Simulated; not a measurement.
# Simulated STM of Fe monolayer on Ir(100), started antiferromagnetic

Aim: Tersoff-Hamann images and vacuum spectra of Fe monolayer on Ir(100), started antiferromagnetic.

Method: plane-wave DFT, PBE, built-in PAW, in the first sound run; inputs show where later runs differ.

Most raw output is cut from this account.

### Step 1. Set-up

The cell holds 10 atoms: 8 Ir and 2 Fe. Cell: a = 3.840 Å, b = 3.840 Å, c = 24.606 Å, α = 90.0°, β = 90.0°, γ = 90.0°. Vacuum lies along c.

### Step 2. Relaxation

The structure is relaxed first, because levels and dipoles at a surface follow the positions of the outer atoms.

input.yaml

```yaml
crystal:
  lattice:
    - [3.84, 0.0, 0.0]
    - [0.0, 3.84, 0.0]
    - [0.0, 0.0, 24.6064680851]
  atoms:
    - { symbol: Ir, position: [0.0, 0.0, 0.3454376293] }
    - { symbol: Ir, position: [0.5, 0.5, 0.3454376293] }
    - { symbol: Ir, position: [0.0, 0.5, 0.4234658938] }
    - { symbol: Ir, position: [0.5, 0.0, 0.4234658938] }
    - { symbol: Ir, position: [0.0, 0.0, 0.5014941583] }
    - { symbol: Ir, position: [0.5, 0.5, 0.5014941583] }
    - { symbol: Ir, position: [0.0, 0.5, 0.5795224227] }
    - { symbol: Ir, position: [0.5, 0.0, 0.5795224227] }
    - { symbol: Fe, position: [0.0, 0.0, 0.6545623707], spin: 3.0 }
    - { symbol: Fe, position: [0.5, 0.5, 0.6545623707], spin: -3.0 }
magnetization:
  spin_polarized: true
kpoints:
  mp_grid: { grid: [7, 7, 1] }
hamiltonian:
  xc: pbe
scf:
  occupations: { method: fermi_dirac, width: 0.1 }
  convergence: { dr2_threshold: 1.0e-08 }
efield:
  axis: 3
  dipole_correction: true
  ramp_position: 0.97
  ramp_width: 0.06
relax:
  f_tol: 0.015
  max_steps: 90
  constraints: [{ sites: [0, 1, 2, 3] }]
output:
  write_potential: true
  write_density: true
  volumetric_format: npy
```

On the command line:

```bash
$ dft run input.yaml --threads 4 --pin off --max-ram 6144MiB --backend cpu --events-out ev --progress --plain --runs-dir out
```

Wall time 1.8 min (4 threads of Arm Neoverse V2, shared host); peak memory 1.4 GiB.

The steps of the relaxation:

| step | energy less that of the first step (eV) | largest force component (eV/Å) |
| --- | --- | --- |
| 1 | 0.0000 | 1.4684 |
| 2 | -0.1943 | 0.2806 |
| 3 | -0.2384 | 0.1456 |
| 4 | -0.2440 | 0.0120 |

The run keeps the 8 symmetry operations that it works with, so distortions that break them were not tested.

The atoms that moved most (Å):

```
atom     dx     dy      dz  length
 Ir7  0.000  0.000   0.101   0.101
 Ir8  0.000  0.000   0.101   0.101
 Fe9  0.000  0.000  -0.087   0.087
Fe10  0.000  0.000  -0.087   0.087
 Ir5  0.000  0.000   0.012   0.012
 Ir6  0.000  0.000   0.012   0.012
```

The relaxed structure:

```cif
data_structure
_symmetry_space_group_name_H-M 'P 1'
_symmetry_Int_Tables_number 1
_cell_length_a 3.8400
_cell_length_b 3.8400
_cell_length_c 24.6065
_cell_angle_alpha 90.000
_cell_angle_beta 90.000
_cell_angle_gamma 90.000
_cell_volume 362.84
loop_
_atom_site_label
_atom_site_type_symbol
_atom_site_fract_x
_atom_site_fract_y
_atom_site_fract_z
_atom_site_occupancy
Ir1 Ir 0.00000 0.00000 0.34544 1
Ir2 Ir 0.50000 0.50000 0.34544 1
Ir3 Ir 0.00000 0.50000 0.42347 1
Ir4 Ir 0.50000 0.00000 0.42347 1
Ir5 Ir 0.00000 0.00000 0.50197 1
Ir6 Ir 0.50000 0.50000 0.50197 1
Ir7 Ir 0.00000 0.50000 0.58363 1
Ir8 Ir 0.50000 0.00000 0.58363 1
Fe9 Fe 0.00000 0.00000 0.65104 1
Fe10 Fe 0.50000 0.50000 0.65104 1
```

This step gave:

```yaml
energy_at_zero_smearing: -104438.5363 eV
work_function_upper_face: 4.320 eV
work_function_lower_face: 5.525 eV
dipole_along_the_normal: 0.09825 e·Å
step_between_the_vacuum_levels: -1.206 eV
```

Site moment by atom:

```
atom  site moment (μB)
 Ir1              0.01
 Ir2             -0.01
 Ir3              0.00
 Ir4              0.00
 Ir5             -0.08
 Ir6              0.08
 Ir7              0.00
 Ir8              0.00
 Fe9              2.76
Fe10             -2.76
```

The relaxation took 4 steps and lowered the energy by 0.24 eV; the largest force on the free atoms ends at 0.012 eV/Å.

The work function of the upper face is 4.32 eV.

### Step 3. Band densities for the images

This step: plane-wave DFT, PBE, built-in PAW; Tersoff-Hamann images.

In the Tersoff-Hamann model the current follows the density of the states between the Fermi level and the bias, at the tip's place. That density is a faint tail, so the mesh is dense, empty bands are added and converged tightly, and narrow windows give the spectrum.

input.yaml

```yaml
crystal:
  lattice:
    - [3.84, 0.0, 0.0]
    - [0.0, 3.84, 0.0]
    - [0.0, 0.0, 24.6064680851]
  atoms:
    - { symbol: Ir, position: [0.0, 0.0, 0.3454376293] }
    - { symbol: Ir, position: [0.5, 0.5, 0.3454376293] }
    - { symbol: Ir, position: [0.0, 0.5, 0.4234658938] }
    - { symbol: Ir, position: [0.5, 0.0, 0.4234658938] }
    - { symbol: Ir, position: [0.0, 0.0, 0.5019715223] }
    - { symbol: Ir, position: [0.5, 0.5, 0.5019715217] }
    - { symbol: Ir, position: [0.0, 0.5, 0.5836348124] }
    - { symbol: Ir, position: [0.5, 0.0, 0.5836348124] }
    - { symbol: Fe, position: [0.0, 0.0, 0.651042526], spin: 3.0 }
    - { symbol: Fe, position: [0.5, 0.5, 0.651042528], spin: -3.0 }
magnetization:
  spin_polarized: true
kpoints:
  mp_grid: { grid: [16, 16, 1] }
hamiltonian:
  xc: pbe
scf:
  occupations: { method: fermi_dirac, width: 0.05 }
  convergence: { dr2_threshold: 1.0e-09 }
  n_extra_bands: 22
efield:
  axis: 3
  dipole_correction: true
  ramp_position: 0.97
  ramp_width: 0.06
output:
  band_densities:
    - { e_range: [-0.2, 0] }
    - { e_range: [-0.7, 0] }
    - { e_range: [-1.5, 0] }
    - { e_range: [0, 0.2] }
    - { e_range: [0, 0.7] }
    - { e_range: [0, 1.5] }
    - { e_range: [-2.0, -1.8] }
    - { e_range: [-1.8, -1.6] }
    - { e_range: [-1.6, -1.4] }
    - { e_range: [-1.4, -1.2] }
    - { e_range: [-1.2, -1.0] }
    - { e_range: [-1.0, -0.8] }
    - { e_range: [-0.8, -0.6] }
    - { e_range: [-0.6, -0.4] }
    - { e_range: [-0.4, -0.2] }
    - { e_range: [0.2, 0.4] }
    - { e_range: [0.4, 0.6] }
    - { e_range: [0.6, 0.8] }
    - { e_range: [0.8, 1.0] }
    - { e_range: [1.0, 1.2] }
    - { e_range: [1.2, 1.4] }
    - { e_range: [1.4, 1.6] }
    - { e_range: [1.6, 1.8] }
    - { e_range: [1.8, 2.0] }
  band_residual_tolerance: 0.0001
  dos: { projected: true, e_range: [-5, 4] }
  write_potential: true
  write_density: true
  volumetric_format: npy
```

Run time: 3.1 min. Hardware: 4 threads; peak memory 3.6 GiB; 12 min of CPU time.

Numbers from this step:

* energy at zero smearing: -104438.5832 eV
* work function, upper face: 4.365 eV
* work function, lower face: 5.519 eV
* dipole along the normal: 0.09407 e·Å
* decay constant at -0.2 V: 1.126 Å⁻¹
* decay constant at -0.7 V: 1.171 Å⁻¹
* decay constant at -1.5 V: 1.182 Å⁻¹
* decay constant at +0.2 V: 1.051 Å⁻¹
* decay constant at +0.7 V: 1.006 Å⁻¹
* decay constant at +1.5 V: 0.9819 Å⁻¹
* step between the vacuum levels: -1.154 eV

Tip height over the top atom over a1 and a2. Constant current at the density 1.452e-04 e/Å^3, sample bias +0.2 V.

Ten even steps from '_' (2.966 Å) to '@' (3.024 Å):
```
@@@@@@@@%%##**++==--::..________..::--==++**##%%@@@@@@
@@@@@@%%%%##**++==--::....____....::--==++**##%%%%@@@@
@@@@%%%%%%##**++==----::........::----==++**##%%%%%%@@
%%%%%%%%####****++==----::::::::----==++****####%%%%%%
##########******++++====--------====++++******########
******************++++++++++++++++++++****************
++++++++****************************************++++++
========++++********################********++++======
--------==++++****######%%%%%%%%######****++++==------
::::::----==++**####%%%%%%%%%%%%%%%%####**++==----::::
......::--==++**####%%%%@@@@@@@@%%%%####**++==--::....
____....::--++**##%%%%@@@@@@@@@@@@%%%%##**++--::....__
______..::--++**##%%%%@@@@@@@@@@@@%%%%##**++--::..____
______..::--++**##%%%%@@@@@@@@@@@@%%%%##**++--::..____
____....::--++**##%%%%@@@@@@@@@@@@%%%%##**++--::....__
......::--==++**####%%%%@@@@@@@@%%%%####**++==--::....
::::::----==++**####%%%%%%%%%%%%%%%%####**++==----::::
--------==++++****######%%%%%%%%######****++++==------
========++++********################********++++======
++++++++****************************************++++++
******************++++++++++++++++++++****************
##########******++++====--------====++++******########
%%%%%%%%####****++==----::::::::----==++****####%%%%%%
@@@@%%%%%%##**++==----::........::----==++**##%%%%%%@@
@@@@@@%%%%##**++==--::....____....::--==++**##%%%%@@@@
@@@@@@@@%%##**++==--::..________..::--==++**##%%@@@@@@
@@@@@@@@%%##**++==--::..________..::--==++**##%%@@@@@@
```
Columns: a1 from 0 to 0.963; rows upwards: a2 from 0 to 0.963.

Tip height over the top atom over a1 and a2. Constant current at the density 1.452e-04 e/Å^3, sample bias +0.2 V, tip polarisation 0.4 along the up spin.

Ten even steps from '0' (2.96 Å) to '9' (3.08 Å):
```
999987654321000012345678999
999887654321000012345678899
998876553221000012235567889
888776543211000011234567788
777665543211000011234556677
666555433211000011233455566
555544332110000001123344555
444333322110000001122333344
333222211100000000111222233
222211111000000000011111222
111111100000000000000111111
000000000000000000000000000
000000000000000000000000000
000000000000000000000000000
000000000000000000000000000
111111100000000000000111111
222211111000000000011111222
333222211100000000111222233
444333322110000001122333344
555544332110000001123344555
666555433211000011233455566
777665543211000011234556677
888776543211000011234567788
998876553221000012235567889
999887654321000012345678899
999987654321000012345678999
999987654321000012345678999
```
Columns: a1 from 0 to 0.963; rows upwards: a2 from 0 to 0.963.

Tip height over the top atom over a1 and a2. Constant current at the density 1.258e-03 e/Å^3, sample bias +1.5 V.

Values in Å, 12 rows by 16 columns, each cell a mean:
```
3.040 3.036 3.028 3.013 2.996 2.979 2.964 2.954 2.952 2.957 2.970 2.986 3.003 3.020 3.031 3.039
3.027 3.025 3.018 3.008 2.997 2.986 2.976 2.970 2.969 2.972 2.980 2.990 3.002 3.013 3.021 3.026
3.007 3.006 3.004 3.002 2.999 2.996 2.994 2.993 2.993 2.994 2.995 2.997 3.000 3.003 3.005 3.006
2.982 2.984 2.988 2.994 3.001 3.008 3.013 3.016 3.017 3.015 3.011 3.005 2.998 2.991 2.986 2.983
2.959 2.964 2.974 2.988 3.003 3.016 3.027 3.033 3.035 3.031 3.023 3.011 2.997 2.981 2.970 2.961
2.948 2.955 2.967 2.985 3.004 3.020 3.033 3.040 3.042 3.038 3.028 3.014 2.997 2.977 2.961 2.951
2.952 2.958 2.969 2.986 3.004 3.019 3.032 3.038 3.040 3.036 3.027 3.013 2.997 2.978 2.964 2.954
2.968 2.972 2.979 2.991 3.002 3.013 3.022 3.027 3.028 3.025 3.018 3.009 2.998 2.985 2.976 2.970
2.993 2.994 2.995 2.997 3.000 3.003 3.005 3.006 3.007 3.006 3.004 3.002 2.999 2.996 2.995 2.993
3.017 3.015 3.011 3.005 2.998 2.992 2.986 2.982 2.981 2.983 2.988 2.994 3.001 3.008 3.013 3.016
3.034 3.031 3.023 3.011 2.997 2.982 2.970 2.962 2.960 2.964 2.975 2.988 3.002 3.017 3.027 3.033
3.043 3.038 3.029 3.014 2.996 2.978 2.961 2.951 2.948 2.954 2.968 2.985 3.003 3.021 3.033 3.041
```
Columns: a1 from 0 to 0.963; rows upwards: a2 from 0 to 0.963.

Tip height over the top atom over a1 and a2. Constant current at the density 1.849e-05 e/Å^3, sample bias -1.5 V, tip polarisation 0.4 along the up spin.

Values in Å, 12 rows by 16 columns, each cell a mean:
```
4.55 4.55 4.54 4.53 4.52 4.51 4.50 4.50 4.49 4.50 4.50 4.51 4.52 4.54 4.54 4.55
4.54 4.54 4.53 4.52 4.51 4.50 4.49 4.49 4.49 4.49 4.50 4.51 4.52 4.53 4.54 4.54
4.53 4.53 4.52 4.51 4.50 4.49 4.48 4.48 4.48 4.48 4.49 4.50 4.51 4.52 4.52 4.53
4.51 4.51 4.51 4.50 4.49 4.48 4.47 4.47 4.46 4.47 4.47 4.48 4.49 4.50 4.51 4.51
4.50 4.50 4.49 4.49 4.48 4.47 4.46 4.46 4.45 4.46 4.46 4.47 4.48 4.49 4.50 4.50
4.50 4.49 4.49 4.48 4.47 4.46 4.46 4.45 4.45 4.45 4.46 4.47 4.48 4.48 4.49 4.49
4.50 4.50 4.49 4.48 4.47 4.46 4.46 4.45 4.45 4.45 4.46 4.47 4.48 4.49 4.49 4.50
4.51 4.50 4.50 4.49 4.48 4.47 4.46 4.46 4.46 4.46 4.47 4.48 4.49 4.49 4.50 4.51
4.52 4.52 4.51 4.50 4.49 4.49 4.48 4.47 4.47 4.47 4.48 4.49 4.50 4.51 4.52 4.52
4.53 4.53 4.53 4.52 4.51 4.50 4.49 4.48 4.48 4.48 4.49 4.50 4.51 4.52 4.53 4.53
4.55 4.54 4.54 4.53 4.52 4.51 4.50 4.49 4.49 4.49 4.50 4.51 4.52 4.53 4.54 4.54
4.55 4.55 4.54 4.53 4.52 4.51 4.50 4.50 4.49 4.50 4.51 4.52 4.53 4.54 4.54 4.55
```
Columns: a1 from 0 to 0.963; rows upwards: a2 from 0 to 0.963.

Density over a1 and a2. Constant height 4.5 Å over the top atom, sample bias -0.7 V, tip polarisation 0.4 along the up spin.

Ten even steps from '0' (1.36 × 1e-5 e/Å³) to '9' (1.81 × 1e-5 e/Å³):
```
999988765544333344556788999
999887765543333334556778899
998887665443333334456678889
888876655433322333455667888
887766554333222233345566778
777665544322222222344556677
666655443222111122234455666
555554432221111112223445555
555443322211100111222334455
444433222110000001122233444
443333221100000000112233334
333332211100000000111223333
333322211000000000011222333
333322211000000000011222333
333332211100000000111223333
443333221100000000112233334
444433222110000001122233444
555443322211100111222334455
555554432221111112223445555
666655443222111122234455666
777665544322222222344556677
887766554333222233345566778
888876655433322333455667888
998887665443333334456678889
999887765543333334556778899
999988765544333344556788999
999988765544333344556788999
```
Columns: a1 from 0 to 0.963; rows upwards: a2 from 0 to 0.963.

Table of local density of states 4 A over the top atom by energy, zero at the Fermi level; values in e/(Å³ eV):

```csv
energy (eV),mean over the cell,over the first top atom,over the second top atom,over Fe (atom 9),over Ir (atom 7)
-1.90,5.9e-6,5.9e-6,5.9e-6,5.9e-6,5.9e-6
-1.70,7.1e-6,6.5e-6,6.5e-6,6.5e-6,7.6e-6
-1.50,1.2e-5,9.3e-6,9.3e-6,9.3e-6,1.4e-5
-1.30,9.2e-6,8.6e-6,8.6e-6,8.6e-6,9.6e-6
-1.10,1.3e-5,1.2e-5,1.2e-5,1.2e-5,1.4e-5
-0.90,1.4e-5,1.3e-5,1.3e-5,1.3e-5,1.4e-5
-0.70,1.8e-5,1.7e-5,1.7e-5,1.7e-5,1.8e-5
-0.50,3.5e-5,3.5e-5,3.5e-5,3.5e-5,3.5e-5
-0.30,1.1e-4,1.2e-4,1.2e-4,1.2e-4,1.1e-4
-0.10,9.9e-5,1.0e-4,1.0e-4,1.0e-4,9.5e-5
0.10,9.3e-5,9.5e-5,9.5e-5,9.5e-5,9.1e-5
0.30,1.3e-4,1.3e-4,1.3e-4,1.3e-4,1.3e-4
0.50,7.6e-5,7.8e-5,7.8e-5,7.8e-5,7.5e-5
0.70,2.2e-4,2.3e-4,2.3e-4,2.3e-4,2.1e-4
0.90,1.6e-4,1.7e-4,1.7e-4,1.7e-4,1.6e-4
1.10,4.9e-5,5.1e-5,5.1e-5,5.1e-5,4.8e-5
1.30,1.6e-4,1.7e-4,1.7e-4,1.7e-4,1.6e-4
1.50,5.4e-5,5.7e-5,5.7e-5,5.7e-5,5.2e-5
1.70,3.5e-4,3.5e-4,3.5e-4,3.5e-4,3.4e-4
1.90,1.5e-4,1.5e-4,1.5e-4,1.5e-4,1.4e-4
```

Table of spin polarisation of the vacuum states at 4 A by energy, zero at the Fermi level:

```csv
energy (eV),mean over the cell,over the first top atom,over the second top atom,over Fe (atom 9),over Ir (atom 7)
-1.90,2.2e-5,0.236,-0.234,0.236,0.00133
-1.70,1.6e-5,0.122,-0.121,0.122,9.1e-4
-1.50,1.0e-5,0.00990,-0.00997,0.00990,6.2e-4
-1.30,6.0e-6,0.0489,-0.0485,0.0489,7.0e-4
-1.10,1.8e-6,-0.00841,0.00836,-0.00841,5.3e-4
-0.90,1.1e-5,0.0909,-0.0902,0.0909,8.4e-4
-0.70,7.5e-6,0.0678,-0.0672,0.0678,7.7e-4
-0.50,4.2e-5,0.370,-0.368,0.370,0.00177
-0.30,6.2e-5,0.538,-0.535,0.538,0.00249
-0.10,3.9e-5,0.342,-0.339,0.342,0.00178
0.10,1.7e-5,0.178,-0.177,0.178,0.00117
0.30,1.3e-5,0.0832,-0.0826,0.0832,8.4e-4
0.50,5.5e-6,0.0331,-0.0328,0.0331,6.6e-4
0.70,-2.6e-5,-0.196,0.195,-0.196,-1.6e-4
0.90,-1.6e-5,-0.237,0.235,-0.237,-2.8e-4
1.10,1.8e-5,0.0476,-0.0472,0.0476,7.2e-4
1.30,1.3e-5,0.0423,-0.0419,0.0423,7.2e-4
1.50,-6.1e-5,-0.410,0.407,-0.410,-9.7e-4
1.70,1.7e-5,0.0638,-0.0632,0.0638,8.0e-4
1.90,1.5e-5,0.0386,-0.0382,0.0386,7.2e-4
```

States from -0.2 to 0 eV. The planar mean of the window's density by height over the top atom:

| height over the top atom (Å) | planar mean of the window's density (e/Å³) |
| --- | --- |
| 1.50 | 0.00364 |
| 1.75 | 0.00234 |
| 2.00 | 0.00145 |
| 2.25 | 8.8e-4 |
| 2.50 | 5.2e-4 |
| 2.75 | 3.1e-4 |
| 3.00 | 1.8e-4 |
| 3.25 | 1.0e-4 |
| 3.50 | 6.1e-5 |
| 3.75 | 3.5e-5 |
| 4.00 | 2.0e-5 |
| 4.25 | 1.1e-5 |
| 4.50 | 6.3e-6 |
| 4.75 | 3.6e-6 |
| 5.00 | 2.0e-6 |
| 5.25 | 1.1e-6 |
| 5.50 | 6.3e-7 |
| 5.75 | 3.5e-7 |
| 6.00 | 2.0e-7 |
| 6.25 | 1.1e-7 |
| 6.50 | 6.1e-8 |
| 6.75 | 3.4e-8 |
| 7.00 | 1.9e-8 |

Projected DOS per atom over height of the atomic layer and energy from the Fermi level. Layers: Ir2 Ir2 Ir2 Ir2 Fe2 from below.

Ten even steps from '0' (0.16 states/eV) to '9' (3.13 states/eV), each cell a mean:
```
00000
00000
00000
00000
00000
00000
11111
34449
33238
43223
43225
63222
42322
42334
52335
52248
32226
44534
44534
23433
22341
23241
```
Columns: height of the atomic layer (Å) from 8.5 to 16.0 (not evenly spaced); rows upwards: energy from the Fermi level (eV) from -4.97 to 3.92.

Site moment by atom:

```
atom  site moment (μB)
 Ir1              0.00
 Ir2              0.00
 Ir3              0.00
 Ir4              0.00
 Ir5             -0.09
 Ir6              0.09
 Ir7              0.00
 Ir8              0.00
 Fe9              2.76
Fe10             -2.76
```

Spin density in the ca plane at fractional y = 0.000, with atoms of Ir and Fe within 0.2 Å of it.

Values in e/Å³, 6 rows by 16 columns, each cell a mean:
```
0.0 0.0 0.0 0.0 0.0 0.0 0.0 0.0 0.9 1.1 0.0 0.0 0.0 0.0 0.0 0.0
0.0 0.0 0.0 0.0 0.0 0.0 0.0 0.0 0.0 0.1 0.0 0.0 0.0 0.0 0.0 0.0
0.0 0.0 0.0 0.0 0.0 0.0 0.0 0.0 0.0 0.0 0.0 0.0 0.0 0.0 0.0 0.0
0.0 0.0 0.0 0.0 0.0 0.0 0.0 0.0 0.0 0.0 0.0 0.0 0.0 0.0 0.0 0.0
0.0 0.0 0.0 0.0 0.0 0.0 0.0 0.0 0.1 0.2 0.0 0.0 0.0 0.0 0.0 0.0
0.0 0.0 0.0 0.0 0.0 0.0 0.0 0.0 1.5 1.9 0.0 0.0 0.0 0.0 0.0 0.0
```
Columns run along c (16.0 Å, from fractional 0.29 to 0.94 of the cell), rows up along a (3.8 Å). Atoms in or near the plane, at fractional coordinates: Ir at (0.35, 0.00), Ir at (0.42, 0.50), Ir at (0.50, 0.00), Ir at (0.58, 0.50), Fe at (0.65, 0.00).

Band density in the ca plane at fractional y = 0.000, with atoms of Ir and Fe within 0.2 Å of it.

Values in Å⁻³, 6 rows by 16 columns, each cell a mean:
```
0.03 0.06 0.02 0.00 0.02 0.05 0.01 0.00 0.07 0.10 0.01 0.00 0.00 0.00 0.00 0.00
0.01 0.02 0.01 0.03 0.01 0.01 0.01 0.02 0.01 0.01 0.00 0.00 0.00 0.00 0.00 0.00
0.00 0.00 0.03 0.06 0.02 0.00 0.02 0.04 0.01 0.00 0.00 0.00 0.00 0.00 0.00 0.00
0.00 0.00 0.02 0.05 0.01 0.00 0.02 0.04 0.01 0.00 0.00 0.00 0.00 0.00 0.00 0.00
0.01 0.03 0.01 0.01 0.01 0.02 0.01 0.01 0.02 0.02 0.00 0.00 0.00 0.00 0.00 0.00
0.05 0.07 0.03 0.00 0.03 0.05 0.01 0.00 0.11 0.14 0.01 0.00 0.00 0.00 0.00 0.00
```
Columns run along c (16.0 Å, from fractional 0.29 to 0.94 of the cell), rows up along a (3.8 Å). Atoms in or near the plane, at fractional coordinates: Ir at (0.35, 0.00), Ir at (0.42, 0.50), Ir at (0.50, 0.00), Ir at (0.58, 0.50), Fe at (0.65, 0.00).

[end of part 1 of 2]

[Logs are printed without paths, hosts, clocks, repeated set-up lines and the standing remarks that a program may print on its own settings, such as how far it seeks lower states.]

[Hosts, paths, dates, database ids (printed as entryN), source tags and the programs' standing remarks are cut or masked in the printed files.]
